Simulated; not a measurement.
# 1T-PdSTe monolayer in a perpendicular field

What dipole does a perpendicular field induce in the 1T-PdSTe monolayer, and does the gap follow? A positive field points along +c.

Program: an electronic-structure code. Level of theory: plane-wave DFT, PBE-D3(BJ), built-in PAW, in the first sound run; inputs show where later runs differ. Results are calculated unless marked as measured.

**1. The starting structure**

The cell holds 3 atoms: 1 Te, 1 Pd and 1 S. Cell: a = 3.790 Å, b = 3.790 Å, c = 35.791 Å, α = 90.0°, β = 90.0°, γ = 120.0°. Vacuum lies along c.

**2. Relaxing the slab**

The starting cell is a guess, so the in-plane lattice and the atoms are relaxed first, with the slab cut off from its images along the normal.

Input file input.yaml:

```yaml
crystal:
  lattice:
    - [3.79, 0.0, 0.0]
    - [-1.895, 3.2822362803, 0.0]
    - [0.0, 0.0, 35.7910125278]
  atoms:
    - { symbol: Te, position: [0.6666666667, 0.3333333333, 0.4665975847] }
    - { symbol: Pd, position: [0.0, 0.0, 0.5084121418] }
    - { symbol: S, position: [0.3333333333, 0.6666666667, 0.5334024153] }
  periodic: [true, true, false]
kpoints:
  mp_grid: { grid: [12, 12, 1] }
hamiltonian:
  xc: pbe
  dispersion: d3bj
scf:
  occupations: { method: fermi_dirac, width: 0.05 }
  convergence: { dr2_threshold: 1.0e-09 }
relax:
  f_tol: 0.004
  max_steps: 90
  cell: {}
output:
  write_potential: true
  write_density: true
  volumetric_format: npy
```

The run is started by

```console
$ dft run input.yaml --threads 4 --pin off --max-ram 6144MiB --backend cpu --events-out ev --progress --plain --runs-dir out
```

Numbers of over 12 decimals in the logs are rounded to 6 here.

The log of the run:

```text
Warning: relax.cell: scf.convergence.dr2_threshold = 1e-9 eV is looser than the 1.9539239782e-10 eV advised for a relaxation that steers and ends on the stress (1e-10 eV for each atom of the cell: 3, times the square of relax.cell.stress_2d_tol = 0.05 N/m over 12.4 Å (the atoms' height at the walk's start and 5 Å past either face), 4.035e-2 GPa, over a crystal's default 0.05). What an SCF threshold leaves in a stress goes as its square root, and in the free energy as the threshold itself, and one threshold admits the most on a small cell: [figures from the program's tests cut] Set scf.convergence.dr2_threshold to 1.9539239782e-10 eV or tighter. [rest of the remark cut]
Engine: dft, x86_64-unknown-linux-gnu
Pseudopotentials: kind: paw
Pseudopotential: Te, paw, valence charge 16, recommended cutoff 420 eV (normal), Te.paw
Pseudopotential: Pd, paw, valence charge 18, recommended cutoff 420 eV (normal), Pd.paw
Pseudopotential: S, paw, valence charge 6, recommended cutoff 420 eV (normal), S.paw
Functional definition: PBE
  parameter kappa = 0.804
  parameter beta = 0.066725
  exchange = pbe_x(kappa = kappa, mu = beta*pi^2/3)
  correlation = pbe_c(beta = beta)
Crystal: 3 atoms, lattice volume = 445.229 Å³
Basis set: ecut = 420 eV, 8723 PW (Γ), exchange–correlation on 54×54×480 points (8 copies of the dense FFT grid, shifted against one another)
Bands: 24, of which v1, the nominal top of the filled ones, is band 20 counted from 1 (19 counted from 0)
Symmetry: 6 space group operations
Space group: P3m1 (ITA 156), of the structure as read, at distance tolerance 7.6e-5 Å
k-points: 19 of 144 (time reversal used)
Non-local potential: Te, projectors of the file, l = 0: 2, l = 1: 2, l = 2: 2, l = 3: 2
Non-local potential: Pd, projectors of the file, l = 0: 2, l = 1: 2, l = 2: 2, l = 3: 1
Non-local potential: S, projectors of the file, l = 0: 2, l = 1: 2, l = 2: 2
PAW form: soft (Blöchl's): semilocal exchange-correlation on the pseudo side does not see the compensation charge
PAW one-centre angular grid: Te, 590 points (default); XC on 64 Gauss nodes
PAW one-centre angular grid: Pd, 590 points (default); XC on 64 Gauss nodes
PAW one-centre angular grid: S, 110 points (default); XC on 64 Gauss nodes
Initial density: superposition of atomic densities (neutral atoms: chi_scale 0, normalization atom), corrected by the library's trained network
Initial wavefunctions: pseudopotential atomic-orbital guess
Functional: x = pbe(κ = 0.804, μ = 0.219515), c = pbe(β = 0.066725)
SCF iter   1: F=—  HF=-14855.918934 eV  |F-HF|=—  |Δ(HF+E_count)|=         —  Δρ=1.80e-3  dr2=7.95e-2  ethr=1.77e-3  ⟨swp⟩=17.5  Hψ=4039  notcnv=0
preconditioner: auto → LDOS  [insulator: Δε(μ)=0.145 eV  Ē_g=8.279 eV  σ=0.050 eV  W_gap=0.60  n_scr=20 (ndim 8)  ℏωp=8.3 eV  f_vac=0.819  D(μ)=1.21/eV (n_scr^D=6)  ε∞_Penn≈2.0  β→1.0]
SCF iter   2: F=—  HF=-14855.923737 eV  |F-HF|=—  |Δ(HF+E_count)|=   4.80e-3  Δρ=1.91e-3  dr2=9.16e-2  ethr=1.99e-4  ⟨swp⟩=5.1  Hψ=1324  notcnv=0
SCF iter   3: F=—  HF=-14855.914276 eV  |F-HF|=—  |Δ(HF+E_count)|=   9.46e-3  Δρ=2.16e-4  dr2=1.79e-4  ethr=1.99e-4  ⟨swp⟩=3.4  Hψ=690  notcnv=0
SCF iter   4: F=—  HF=-14855.914742 eV  |F-HF|=—  |Δ(HF+E_count)|=   4.65e-4  Δρ=1.37e-4  dr2=1.81e-4  ethr=4.48e-7  ⟨swp⟩=4.0  Hψ=1225  notcnv=0
SCF iter   5: F=—  HF=-14855.914723 eV  |F-HF|=—  |Δ(HF+E_count)|=   1.86e-5  Δρ=3.84e-5  dr2=2.75e-5  ethr=4.48e-7  ⟨swp⟩=3.1  Hψ=992  notcnv=0
SCF iter   6: F=—  HF=-14855.914695 eV  |F-HF|=—  |Δ(HF+E_count)|=   2.86e-5  Δρ=9.54e-6  dr2=1.29e-6  ethr=6.87e-8  ⟨swp⟩=2.7  Hψ=773  notcnv=0
SCF iter   7: F=—  HF=-14855.914732 eV  |F-HF|=—  |Δ(HF+E_count)|=   3.76e-5  Δρ=3.96e-6  dr2=1.38e-7  ethr=3.23e-9  ⟨swp⟩=3.7  Hψ=1079  notcnv=0
SCF iter   8: F=—  HF=-14855.914732 eV  |F-HF|=—  |Δ(HF+E_count)|=   6.58e-8  Δρ=1.01e-6  dr2=6.36e-9  ethr=3.46e-10  ⟨swp⟩=3.7  Hψ=1021  notcnv=0
SCF iter   9: F=-14855.914732 eV  HF=-14855.914732 eV  |F-HF|=2.53e-9  |Δ(HF+E_count)|=   1.90e-8  Δρ=2.51e-7  dr2=6.73e-10  ethr=2.50e-12  ⟨swp⟩=12.4  Hψ=3672  notcnv=0
SCF 1 converged in 9 iterations: F = -14855.914732 eV  dr2 = 6.73e-10
  greatest PAW one-centre occupation: 0.999 electrons in one spin orbital (limit 2), on the Pd atom at site 1 (counted from 0), in its partial waves of l = 0
relax step   1: F+E_penalty+E_count = -14855.91473230 eV  Δ(F+E_penalty+E_count) = +0.000e0 eV  max|allowed force component| = 1.902e0 eV/Å  Δτ_max = 0.0000 Å  P = +2.381 N/m  Ω = 445.229 Å³  fix = [c, alpha, beta]  reactions: c +0.000 N/m  (9 SCF iters, accepted)
Crystal: 3 atoms, lattice volume = 437.843 Å³
Basis set: ecut = 420 eV, 8579 PW (Γ), exchange–correlation on 54×54×480 points (8 copies of the dense FFT grid, shifted against one another)
Initial density: handed on by an earlier stage of this run
Initial wavefunctions: those handed on with the density
iter 1 solved again at ethr=3.02e-4 eV; its pass at ethr=3.10e-3 eV (dr2=1.21e-1 eV) is discarded
SCF iter   1: F=—  HF=-14856.201709 eV  |F-HF|=—  |Δ(HF+E_count)|=         —  Δρ=7.72e-3  dr2=1.21e-1  ethr=3.02e-4  ⟨swp⟩=2.1  Hψ=3752  notcnv=0
preconditioner: auto → LDOS  [insulator: Δε(μ)=0.261 eV  Ē_g=7.962 eV  σ=0.050 eV  W_gap=0.86  n_scr=20 (ndim 8)  ℏωp=8.3 eV  f_vac=0.811  D(μ)=0.17/eV (n_scr^D=2)  ε∞_Penn≈2.1  β→1.0]
SCF iter   2: F=—  HF=-14856.217045 eV  |F-HF|=—  |Δ(HF+E_count)|=   1.53e-2  Δρ=5.04e-3  dr2=1.86e-1  ethr=3.01e-4  ⟨swp⟩=3.6  Hψ=1034  notcnv=0
SCF iter   3: F=—  HF=-14856.182376 eV  |F-HF|=—  |Δ(HF+E_count)|=   3.47e-2  Δρ=1.60e-3  dr2=3.00e-2  ethr=3.01e-4  ⟨swp⟩=3.8  Hψ=1118  notcnv=0
SCF iter   4: F=—  HF=-14856.179909 eV  |F-HF|=—  |Δ(HF+E_count)|=   2.47e-3  Δρ=4.92e-4  dr2=1.08e-3  ethr=7.50e-5  ⟨swp⟩=1.9  Hψ=730  notcnv=0
SCF iter   5: F=—  HF=-14856.179924 eV  |F-HF|=—  |Δ(HF+E_count)|=   1.55e-5  Δρ=2.04e-4  dr2=6.06e-4  ethr=2.69e-6  ⟨swp⟩=3.1  Hψ=915  notcnv=0
SCF iter   6: F=—  HF=-14856.179872 eV  |F-HF|=—  |Δ(HF+E_count)|=   5.21e-5  Δρ=7.56e-5  dr2=3.71e-5  ethr=1.51e-6  ⟨swp⟩=1.7  Hψ=539  notcnv=0
SCF iter   7: F=—  HF=-14856.179848 eV  |F-HF|=—  |Δ(HF+E_count)|=   2.44e-5  Δρ=2.69e-5  dr2=4.39e-6  ethr=9.28e-8  ⟨swp⟩=3.3  Hψ=983  notcnv=0
SCF iter   8: F=—  HF=-14856.179847 eV  |F-HF|=—  |Δ(HF+E_count)|=   1.29e-6  Δρ=9.75e-6  dr2=6.27e-7  ethr=1.10e-8  ⟨swp⟩=2.8  Hψ=853  notcnv=0
SCF iter   9: F=—  HF=-14856.179891 eV  |F-HF|=—  |Δ(HF+E_count)|=   4.43e-5  Δρ=1.62e-6  dr2=2.59e-8  ethr=1.57e-9  ⟨swp⟩=3.6  Hψ=1003  notcnv=0
SCF iter  10: F=—  HF=-14856.179891 eV  |F-HF|=—  |Δ(HF+E_count)|=   5.44e-9  Δρ=5.87e-7  dr2=1.06e-9  ethr=6.48e-11  ⟨swp⟩=3.4  Hψ=952  notcnv=0
[...]
SCF iter  10: F=—  HF=-14856.181392 eV  |F-HF|=—  |Δ(HF+E_count)|=   3.99e-5  Δρ=6.78e-7  dr2=3.69e-9  ethr=1.11e-9  ⟨swp⟩=3.2  Hψ=933  notcnv=0
SCF iter  11: F=-14856.181392 eV  HF=-14856.181392 eV  |F-HF|=7.84e-10  |Δ(HF+E_count)|=  8.46e-10  Δρ=1.96e-7  dr2=2.67e-10  ethr=2.50e-12  ⟨swp⟩=13.1  Hψ=3835  notcnv=0
SCF 3 converged in 11 iterations: F = -14856.181392 eV  dr2 = 2.67e-10
relax step   3: F+E_penalty+E_count = -14856.18139181 eV  Δ(F+E_penalty+E_count) = -1.501e-3 eV  max|allowed force component| = 4.372e-1 eV/Å  Δτ_max = 0.0449 Å  P = +0.589 N/m  Ω = 434.047 Å³  energy of the carried Pulay correction = +3.727e-4 eV  fix = [c, alpha, beta]  reactions: c +0.000 N/m  (11 SCF iters, accepted)
[...]
relax step   4: F+E_penalty+E_count = -14856.19010092 eV  Δ(F+E_penalty+E_count) = -8.709e-3 eV  max|allowed force component| = 1.799e-2 eV/Å  Δτ_max = 0.0233 Å  P = -0.107 N/m  Ω = 435.162 Å³  energy of the carried Pulay correction = +3.351e-4 eV  fix = [c, alpha, beta]  reactions: c -0.000 N/m  (9 SCF iters, accepted)
[...]
relax step   5: F+E_penalty+E_count = -14856.19013920 eV  Δ(F+E_penalty+E_count) = -3.829e-5 eV  max|allowed force component| = 1.237e-2 eV/Å  Δτ_max = 0.0022 Å  P = -0.015 N/m  Ω = 434.933 Å³  energy of the carried Pulay correction = +3.428e-4 eV  fix = [c, alpha, beta]  reactions: c -0.000 N/m  (6 SCF iters, accepted)
[...]
relax step   6: F+E_penalty+E_count = -14856.19020871 eV  Δ(F+E_penalty+E_count) = -6.950e-5 eV  max|allowed force component| = 2.008e-3 eV/Å  Δτ_max = 0.0032 Å  P = +0.001 N/m  Ω = 434.233 Å³  energy of the carried Pulay correction = +3.664e-4 eV  fix = [c, alpha, beta]  reactions: c +0.000 N/m  (7 SCF iters, accepted)
Initial wavefunctions: pseudopotential atomic-orbital guess (no wavefunctions were taken with the density)
iter 1 solved again at ethr=2.18e-6 eV; its pass at ethr=3.10e-3 eV (dr2=8.71e-4 eV) is discarded
SCF iter   1: F=—  HF=-14856.189830 eV  |F-HF|=—  |Δ(HF+E_count)|=         —  Δρ=1.51e-5  dr2=1.78e-7  ethr=2.18e-6  ⟨swp⟩=4.8  Hψ=5673  notcnv=0
eigensolver tolerance schedule: the retry pair's looser diagonalisation over-reported the residual by 4890.98 of it (diagonalisation noise at an unbounded share of the residual, at the tolerance the schedule requests for it); recorded, not acted on — ethr = c·dr2/N_el stays at c = 1.0e-1
preconditioner: auto → LDOS  [insulator: Δε(μ)=0.296 eV  Ē_g=8.069 eV  σ=0.050 eV  W_gap=0.90  n_scr=20 (ndim 8)  ℏωp=8.4 eV  f_vac=0.812  D(μ)=0.12/eV (n_scr^D=2)  ε∞_Penn≈2.1  β→1.0]
SCF iter   2: F=—  HF=-14856.189860 eV  |F-HF|=—  |Δ(HF+E_count)|=   3.07e-5  Δρ=5.64e-6  dr2=1.66e-7  ethr=4.45e-10  ⟨swp⟩=5.2  Hψ=1546  notcnv=0
SCF iter   3: F=—  HF=-14856.189860 eV  |F-HF|=—  |Δ(HF+E_count)|=   4.58e-8  Δρ=3.33e-6  dr2=5.40e-8  ethr=4.16e-10  ⟨swp⟩=2.5  Hψ=908  notcnv=0
SCF iter   4: F=—  HF=-14856.189860 eV  |F-HF|=—  |Δ(HF+E_count)|=  3.06e-10  Δρ=5.61e-7  dr2=3.40e-9  ethr=1.35e-10  ⟨swp⟩=3.8  Hψ=1062  notcnv=0
iter 5 met the thresholds in force, and the SCF goes on: an eigenvalue changes by 2.74 meV, over its tolerance of 1.08 meV (output.eigenvalues, Limitations)
SCF iter   5: F=-14856.189860 eV  HF=-14856.189860 eV  |F-HF|=5.48e-10  |Δ(HF+E_count)|=  8.66e-10  Δρ=2.11e-7  dr2=4.48e-10  ethr=2.50e-12  ⟨swp⟩=18.1  Hψ=4159  notcnv=0
iter 6 met the thresholds in force, and the SCF goes on: an eigenvalue changes by 1.37 meV, over its tolerance of 1.02 meV (output.eigenvalues, Limitations)
SCF iter   6: F=-14856.189860 eV  HF=-14856.189860 eV  |F-HF|=3.57e-10  |Δ(HF+E_count)|=  5.20e-10  Δρ=7.14e-8  dr2=2.06e-11  ethr=1.12e-12  ⟨swp⟩=7.8  Hψ=3062  notcnv=0
Mixer restart at iter 6: flushing history
SCF iter   7: F=-14856.189860 eV  HF=-14856.189860 eV  |F-HF|=1.69e-10  |Δ(HF+E_count)|=  4.18e-10  Δρ=2.04e-7  dr2=2.44e-10  ethr=1.00e-12  ⟨swp⟩=8.7  Hψ=3020  notcnv=0
SCF 7 converged in 7 iterations: F = -14856.189860 eV  dr2 = 2.44e-10
relax step   7: F+E_penalty+E_count = -14856.18986046 eV  Δ(F+E_penalty+E_count) = +3.482e-4 eV  max|allowed force component| = 1.940e-3 eV/Å  Δτ_max = 0.0000 Å  P = +0.001 N/m  Ω = 434.233 Å³  fix = [c, alpha, beta]  reactions: c +0.000 N/m  stress off target by 1.14e-3 N/m on what of the cell is left free  SCF on the basis re-selected at this cell (its energy is not comparable with the rows above)  (7 SCF iters)
basis re-selected at this cell: Δ(F+E_penalty+E_count) = +3.482e-4 eV, ΔP = -0.000 N/m vs the last step (what re-selecting the basis moved, of the pressure what is left beyond the Pulay correction that the steps carried, after the strain that the cell walked since its last selection, with what the two solves' SCF thresholds leave and, on support functions, any second-order correction that the steps lacked; it is no m [...]
WARN: The input density's exchange-correlation potential varies sharply where the density is thin. Do not read a vacuum level from v_tot or v_xc, or from such a field of the output density. On a cell that repeats whose density bears no net charge and no dipole along the vacuum's axis use v_es (v_loc + v_h of the components); under efield.dipole_correction with no amplitude use v_es + v_field, which holds any external [...]
SCF converged after 7 iterations
an eigenvalue changed by more than its tolerance at an iteration that met the thresholds in force, so the SCF went on 2 times, its first undamped step at iteration 6: the last check found none over its tolerance
Free energy (F): -14856.189860 eV
Harris-Foulkes:  -14856.189860 eV  (|F-HF|=1.69e-10)
Internal energy: -14856.188270 eV  (E = F + TS)
E sigma→0 (E₀):  -14856.189065 eV
Entropy (-TS):   -0.001590 eV (-0.530 meV/atom)
Fermi energy:    -5.167133 eV
--- Per-component energies (eV) ---
  E_band       = -1163.214328
  E_kinetic    = 798.472520
  E_local      = -95704.229555  (includes V_loc(G=0)·N_el)
  E_nonlocal   = -65.881584
  E_hartree    = 47461.815852
  E_xc         = -389.357199
  E_vxc        = -402.241763  (∫ρ·V_xc dr)
  E_paw        = -9011.943245  (= ΣΔE_a)
  E_vpaw       = -712.966942  (= ΣTr[D̂ρ^β])
  E_aug_tail   = 0.000022  (compensation charges beyond the density's cutoff)
  E_ewald      = 42055.826719
  E_disp       = -0.891800  (pairwise vdW)
  E_smearing   = -0.001590  (= −TS)
  E_closure    = -0.000000  (closes the sum)
  Σ components = -14856.189860   (vs F -14856.189860, Δ=0.00e0)
--- Forces (eV/Å), atoms counted from 1 ---
  atom   1  Te     0.00000000    -0.00000000    -0.00176546
  atom   2  Pd    -0.00000000     0.00000000     0.00193887
  atom   3  S     -0.00000000     0.00000000    -0.00017598
  max |Σ_I F_I| component: 2.56e-6 eV/Å
--- 2D stress c σ (N/m, compression-positive) ---
        0.001144      -0.000000      -0.000000
       -0.000000       0.001144       0.000000
       -0.000000       0.000000       0.000000
  P = ½ c Tr σ = 0.0011 N/m
--- Band table (eV; the first three rows and the last of 19) ---
  k-point 0: bands = [... 16 lower, -7.2774, -5.9352, -5.3164, -5.3164, -3.0826, -3.0826, -1.4107, -0.5115]
  k-point 1: bands = [... 16 lower, -7.3030, -5.9461, -5.4920, -5.3695, -3.5573, -3.1871, -1.2828, -0.3876]
  k-point 2: bands = [... 16 lower, -7.4646, -6.2120, -5.5677, -5.5607, -4.4207, -3.3818, -0.9576, -0.0677]
  k-point 18: bands = [... 16 lower, -8.5093, -7.5706, -7.1561, -6.8056, -5.0201, -3.8815, 0.3043, 1.4275]
  the weakly bound empty levels are not read free of the cell's end (no_gap_told)
--- Relaxed structure (6 steps of the walk, 6 accepted, 1 SCFs on fresh bases) ---
  F+E_penalty+E_count = -14856.18986046 eV   max|allowed force component| = 1.940e-3 eV/Å   (the final SCF, on the basis selected at the relaxed cell)
  cell:  # Å, volume = 434.2334 Å³
    - [3.742909, 0.0, 0]
    - [-1.871455, 3.241454, 0]
    - [0, 0, 35.7910125278]
  atoms:
    - { symbol: Te, position: [0.666667, 0.333333, 0.464120] }
    - { symbol: Pd, position: [0, 0, 0.505518] }
    - { symbol: S, position: [0.333333, 0.666667, 0.538774] }
```

Wall time 23 s (4 threads of Intel Xeon 6975P-C (Granite Rapids), shared host); peak memory 0.97 GiB; 83 s of CPU time.

The steps of the relaxation:

```tsv
step	energy less that of the first step (eV)	largest force component (eV/Å)	volume (Å³)
1	0.0000	1.9018	445.23
2	-0.2652	0.3633	437.84
3	-0.2667	0.4372	434.05
4	-0.2754	0.0180	435.16
5	-0.2754	0.0124	434.93
6	-0.2755	0.0020	434.23
7*	-0.2751	0.0019	434.23
```

Relaxation steps marked * repeat the geometry before them on a plane-wave basis chosen anew for their cell, so energy and pressure can jump there.

Forces are held to the 6 operations that the run works with; a distortion that breaks them can't arise in this run.

```tsv
cell as run	before	after	change
a (Å)	3.790	3.743	-1.2 %
b (Å)	3.790	3.743	-1.2 %
```

The atoms that moved most (Å, along periodic axes as changes of fractional coordinates times the final cell, across vacuum about the mean position):

```tsv
atom	dx	dy	dz	length
S3	0.000	0.000	0.192	0.192
Pd2	0.000	0.000	-0.104	0.104
Te1	0.000	0.000	-0.089	0.089
```

Final coordinates:

```xyz
3
Lattice="3.7429 0.0000 0.0000 -1.8715 3.2415 0.0000 0.0000 0.0000 35.7910" Properties=species:S:1:pos:R:3
Te    1.8715    1.0805   16.6113
Pd    0.0000    0.0000   18.0930
S     0.0000    2.1610   19.2833
```

Numbers from this step:

```
energy at zero smearing : -14856.1891 eV
```

The lattice constant a goes from 3.790 to 3.743 Å.

[end of part 1 of 4]

[Logs are printed without paths, hosts, clocks, repeated set-up lines and the standing remarks that a program may print on its own settings, such as how far it seeks lower states.]

[Hosts, paths, dates, database ids (printed as entryN), source tags and the programs' standing remarks are cut or masked in the printed files.]

[Maps of the electrostatic potential energy from the program leave out the sawtooth potential of an applied field or a dipole correction, so their vacuum need not be flat; planar profiles and work functions include it.]
